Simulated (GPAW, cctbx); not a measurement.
# How far are the atoms of HfScAg from free atoms?

Question: by how much does bonding change the X-ray structure factors of HfScAg, how firmly does DFT give the change, and what does a routine refinement make of it?

The cell comes from substitution in a known structure type and wasn't matched to any measured phase. All numbers below are calculated.

### 1. Relax the structure

The density hangs on the geometry, so cell and atoms are relaxed first, with the symmetry held. The cutoff is set higher than for the density because stress converges slowly with plane waves.

Settings: GPAW 26.7.0, PBE, 570 eV, 5×5×3 k-points (along the axes of the calculation cell), Fermi–Dirac width 0.1 eV, BFGS to 0.03 eV/Å.

```text
cell
1.0
     4.543000000    0.000000000    0.000000000
    -2.271500000    3.934353409    0.000000000
     0.000000000    0.000000000    6.822000000
Hf Ag Sc
2 2 2
Direct
0.333333333 0.666666667 0.750000000
0.666666667 0.333333333 0.250000000
0.333333333 0.666666667 0.250000000
0.666666667 0.333333333 0.750000000
0.000000000 0.000000000 0.500000000
0.000000000 0.000000000 0.000000000
```

```console
$ OMP_NUM_THREADS=1 mpirun -n 4 gpaw python run.py > gpaw.log
```

```text
BFGS:    0      -29.180045        1.743353
BFGS:    1      -29.265402        1.577046
BFGS:    2      -29.625641        0.761026
BFGS:    3      -29.752665        0.954190
...
BFGS:    7      -29.943289        0.405474
BFGS:    8      -29.971797        0.151592
BFGS:    9      -29.976860        0.014101
cell  4.8503 4.8503 6.2198  90.00 90.00 120.00
volume 126.719 A^3, largest force 0.000 eV/A, largest stress 0.11 GPa
```

After 9 steps the volume has changed by +3.9 % and the energy by -0.797 eV; the largest stress left is 0.11 GPa. It took 2.8 min on 4 cores of Arm Neoverse V2 (shared host), peak memory 1.2 GiB.

Relaxed structure: P6_3/mmc (no. 194), a = 4.8503 Å, b = 4.8503 Å, c = 6.2198 Å, α = 90.00°, β = 90.00°, γ = 120.00°.

```
atom  mult.    x    y    z
 Hf1      2  1/3  2/3  3/4
 Ag1      2  1/3  2/3  1/4
 Sc1      2    0    0  1/2
```

### 2. Density and charge transfer

X-rays see the whole electron density, so the PAW density is rebuilt with its core regions. Subtracting spherical free atoms from the same code cancels the cores and leaves the deformation density Δρ, the part due to bonding.

Settings: PBE, 450 eV, 6×6×4 k-points (along the axes of the calculation cell), Fermi–Dirac width 0.1 eV; primitive cell of 6 atoms.

```console
$ OMP_NUM_THREADS=1 mpirun -n 4 gpaw python run.py > gpaw.log
```

```text
|iter:   1|       0s |  -33.166586 | +0.64 |       |
|iter:   2|       1s |  -31.865116 | -0.26 | -1.10 |
|iter:   3|       3s |  -30.080593 | -0.38 | -1.19 |
...
|iter:  17|      19s |  -29.840006c| -6.99 | -6.56c|
|iter:  18|      20s |  -29.840006c| -7.14 | -6.86c|
|iter:  19|      21s |  -29.840006c| -7.46c| -6.91c|
```

```text
grid (48, 48, 64)  electrons 280.000  moved by bonding 1.673 e
deformation density beyond 0.5 A of the nuclei: max 0.065, min -0.251 e/A^3
atom        x       y       z   Voronoi charge  moment
Hf1    0.3333  0.6667  0.7500      0.154       0.00
Hf2    0.6667  0.3333  0.2500      0.154       0.00
Ag3    0.3333  0.6667  0.2500     -0.114       0.00
Ag4    0.6667  0.3333  0.7500     -0.114       0.00
Sc5    0.0000  0.0000  0.5000     -0.040       0.00
Sc6    0.0000  0.0000  0.0000     -0.040       0.00
mean inner potential of superposed free atoms 22.854 V
total magnetic moment 0.000 muB
```

Deformation density in a plane through the shortest contact of the Hf atom at the origin, in 0.01 e/Å³ (clipped at ±99); x from -1.6 to 4.4 Å, y from 2.4 down to -2.4 Å:

```text
  .   . -16  -4   4   4   2   1   1   2   2   1  -2   4   .   .
 -9 -26 -11   1   4   4   3   2   2   3   3   2  -1   1  -5  -1
 -9  -5   2   5   4   3   2   3   3   4   4   4   3   0   0   0
  3   5   5   3   1   0   1   3   4   4   3   4   5   4   2   0
  4   3   1  -1   1   0  -1   3   4   1  -9 -10  -2   4   4   3
  3   1  -1  -2   .   2  -1   2   5  -5 -16   . -20  -6   3   4
  2  -1   2   .   .   .   0   2   6  -7   .   .   . -12   2   4
  3   0  -1  -2   .   2  -1   2   5  -5 -16   . -21  -6   3   4
  4   3   1  -1   1  -1  -1   3   4   1  -8 -10  -2   4   4   3
  3   5   5   3   1   0   1   3   4   4   3   4   5   4   2   0
 -9  -5   2   5   4   3   2   3   3   4   4   4   3   0  -1   0
 -9 -26 -12   1   4   4   3   2   2   3   3   2  -1   1  -5  -1
  .   . -16  -4   4   4   2   1   1   2   2   1  -2   4   .   .
```

Atoms in or within 0.15 Å of the plane: Hf (4.2, -2.4), Hf (4.2, 2.4), Hf (0.0, 0.0), Ag (2.8, 0.0), Ag (-1.4, -2.4), Ag (-1.4, 2.4) Å. Dots mark points within about 0.45 Å of a nucleus; large values next to them are atomic features.

Ag gains most (-0.11 e) and Hf loses most (+0.15 e), as electronegativity suggests. Along the shortest contact from the Hf atom at the map's origin, Hf–Ag at 2.80 Å, Δρ is +0.05 e/Å³ at the midpoint and highest, +0.06, 1.55 Å from Hf (points within 0.5 Å of a nucleus left out): little piles up between the atoms. At the midpoints of other shortest contacts it is +0.01 (Sc–Sc, 3.11 Å), -0.01 (Hf–Sc, 3.20 Å) and +0.03 (Ag–Sc, 3.20 Å) e/Å³. Point values carry grid noise of about 0.01 e/Å³. The run needed 19 iterations, 29 s.

### 3. From the density to structure factors

The Fourier components of Δρ, added to those of the free atoms, give the static X-ray structure factors; the Mott–Bethe relation turns them into the Fourier components V of the potential that fast electrons feel.

```text
static structure factors of the conventional cell: F in electrons, V (Mott-Bethe) in volts
   h  k  l      d  |F| table  |F| free   |F| DFT   change   |V| free  |V| DFT  change %
   1  0  0  4.2005    74.052    73.986    73.731   -0.254     1.924    2.086      8.4
   1  0  1  3.4810    40.197    40.259    40.293    0.035     1.334    1.318     -1.1
   0  0  2  3.1099   175.515   175.394   175.250   -0.144     7.208    7.259      0.7
   1  0  2  2.4994   129.273   129.060   128.510   -0.550     7.217    7.342      1.7
   1  1  0  2.4252   226.354   225.975   225.170   -0.804    11.493   11.664      1.5
   2  0  0  2.1002    66.044    65.901    65.543   -0.359     1.771    1.828      3.2
   2  0  1  1.9899    38.560    38.439    38.832    0.393     0.696    0.640     -8.1
   1  1  2  1.9124   155.599   155.250   154.852   -0.399     5.391    5.443      1.0
   1  0  3  1.8591    38.227    38.081    38.502    0.420     0.653    0.600     -8.1
   2  0  2  1.7405   113.533   113.350   113.260   -0.090     5.221    5.231      0.2
   2  1  0  1.5876    60.615    60.465    60.518    0.053     1.508    1.503     -0.3
   0  0  4  1.5550   191.712   191.448   191.601    0.153     7.744    7.731     -0.2
   2  1  1  1.5383    36.888    36.723    36.850    0.127     0.563    0.552     -1.9
   2  0  3  1.4755    36.501    36.339    36.319   -0.019     0.548    0.550      0.3
```

The largest X-ray change is -0.80 e on 110, 0.4 % of |F|. For electrons V goes as (Z − F)/g², so a change of F counts against Z − F, which is small at low angle and wherever the atoms' terms cancel: |V| of 100 moves by +8.4 % (1.92 to 2.09 V) against -0.3 % in |F|. The tabulated Hartree–Fock atoms differ from the free DFT atoms by up to 0.38 e, so the choice of reference atom matters too.

### 4. The functional ladder

The same geometry is run with other functionals, to see whether the bonding signal is larger than the spread between approximations. Free atoms are LDA for LDA and PBE otherwise; meta-GGAs and hybrids keep PBE cores. Any other changed setting is in the row's label.

```
   run  ΔF 110 (e)  ΔF 102 (e)  ΔF 103 (e)  q(Ag) (e)  moved (e)  time
   PBE      -0.804      -0.550      +0.420     -0.114      1.673  29 s
   LDA      -0.776      -0.519      +0.414     -0.118      1.594  28 s
r2SCAN      -0.816      -0.600      +0.466     -0.176      1.855  69 s
```

At the base's settings ΔF(110) spans -0.816 to -0.776 e, a spread of 5 % of the PBE value; over the three listed reflections the spread is at most 15 %, so sign and size hold across the functionals. Times are from shared hosts.

### 5. What a spherical-atom refinement makes of it

Routine crystallography fits spherical atoms. To see the bias, intensities are simulated from tabulated atoms plus the DFT change ΔF, so that bonding alone can misfit (7874 reflections of the full sphere, merged to the counts below, to 0.4 Å, 1 % proportional noise plus counting noise, assumed isotropic U as listed, Δρ smeared by the mean U) and refined with cctbx over different ranges.

```csv
range,data,R1,GooF,U Hf1 (true 0.0036),U Ag1 (true 0.0042),U Sc1 (true 0.0057),largest shift (Å),"Δρ max, min (e/Å³)"
all data,432,0.0031,1.01,0.0036,0.0042,0.0057,0.0000,"0.45, -0.38"
"low resolution, d > 0.84",57,0.0031,1.41,0.0036,0.0041,0.0056,0.0000,"0.16, -0.17"
"high order, d < 0.75",353,0.0031,0.94,0.0036,0.0042,0.0057,0.0000,"0.37, -0.37"
"occupancies free, d > 0.7",93,0.0029,1.20,0.0036,0.0041,0.0055,0.0000,"0.18, -0.18"
```

With all data GooF is 1.01, diluted by the many high-angle data; the misfit shows at low resolution; the top residual peak lies 1.25 Å from Hf and 1.55 Å from Ag, between them. No U is off by more than 3 s.u. at low resolution. Symmetry fixes every coordinate, so the shifts are zero by construction. With Hf1 held at 1 and the scale free, the other occupancies refine to Ag1 0.997(0.001) and Sc1 0.996(0.004), on sites that are all full: they absorb part of the misfit, and only ratios to the fixed site mean anything.

### 6. Answer

Bonding moves 1.67 e in the primitive cell of HfScAg and changes the structure factors of the conventional cell in the table above by at most 0.80 e (110, 0.4 %), and among reflections above 2 % of the strongest by up to 1.1 % (103). The shortest bond, Hf–Ag, has Δρ = +0.05 e/Å³ at its midpoint. At the base's settings ΔF(110) spans -0.816 to -0.776 e, a spread of 5 % of the PBE value; over the three listed reflections the spread is at most 15 %, so sign and size hold across the functionals. With all data GooF is 1.01, diluted by the many high-angle data. Limits: static density, frozen cores, no spin–orbit coupling.

[Outputs are excerpts: Python notices, other lines and further rows are left out; steps that failed or that the build refused (PBEsol, TPSS) are not shown.]

[Logs are printed without paths, hosts, clocks, repeated set-up lines and the standing remarks that a program may print on its own settings, such as how far it seeks lower states.]
